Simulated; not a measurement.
Entries from a set of simulations; values are calculated unless marked as measured.

HgO (model cell, started as zinc blende): from the cell to its phonons. Symmetry: F-43m, No. 216, cubic system. Conventional cell: a = 5.196 Å, b = 5.196 Å, c = 5.196 Å, α = 90.00°, β = 90.00°, γ = 90.00°. Nearest to Hg lie 4 O at 2.25 Å. Nearest to O lie 4 Hg at 2.25 Å. Farther neighbours and most contacts between anions are not listed. The calculation used DFT PBEsol, scalar-relativistic, plane waves, PAW, with cutoff 420 eV, 12×12×12 k-mesh, 4×4×4 q-mesh, Methfessel-Paxton occupations, smearing width 0.15 eV in one of its runs. The space group after relaxation (within 0.01 Å) is F-43m, the volume per atom is 17.5 Å³ and the electronic character is no gap on this mesh. The highest optical mode at the zone centre (no LO-TO term) is 181 cm⁻¹ and the lowest optical zone-centre mode is 181 cm⁻¹. The lowest mode on the q mesh (acoustic modes at Γ apart) is 3.0 cm⁻¹, the highest frequency on the path or at a solved wavevector is 407 cm⁻¹ and the imaginary modes on the 4×4×4 q mesh are none. It took 4 runs, 98 s in all on 4 threads of AMD EPYC 9R45, shared host (the runs of this entry). No mode is imaginary at the 8 irreducible wavevectors solved, but between them the interpolated path dips to 18.4i cm⁻¹, so stability is not settled. The optical modes at Γ form one degenerate level at 181 cm⁻¹. The structure was built from a prototype and need not be the compound's stable phase. The program's warnings: phonon interpolation lacks dipole term, phonon interpolation lacks quadrupole term and unresolved pair at count. With no gap, or one that is small against the smearing, the frequencies hang on the k mesh and the smearing, most of all near Kohn anomalies. A semilocal functional can close a gap that the real compound would have, so the metallic treatment may be an artefact of the level. Spin-orbit coupling is left out, which can matter for the heavy elements here. The starting cell was built on a prototype and not taken from a measurement, so the phase need not exist. These are harmonic frequencies at zero temperature: anharmonic shifts, linewidths and thermal expansion are left out.

```xyz
2
Lattice="0.0000 2.5981 2.5981 2.5981 0.0000 2.5981 2.5981 2.5981 0.0000" Properties=species:S:1:pos:R:3 pbc="T T T"
Hg    0.0000    0.0000    0.0000
O     1.2991    1.2991    1.2991
```

[Logs are printed without paths, hosts, clocks, repeated set-up lines and the standing remarks that a program may print on its own settings, such as how far it seeks lower states.]

[Hosts, paths, dates, database ids (printed as entryN), source tags and the programs' standing remarks are cut or masked in the printed files.]
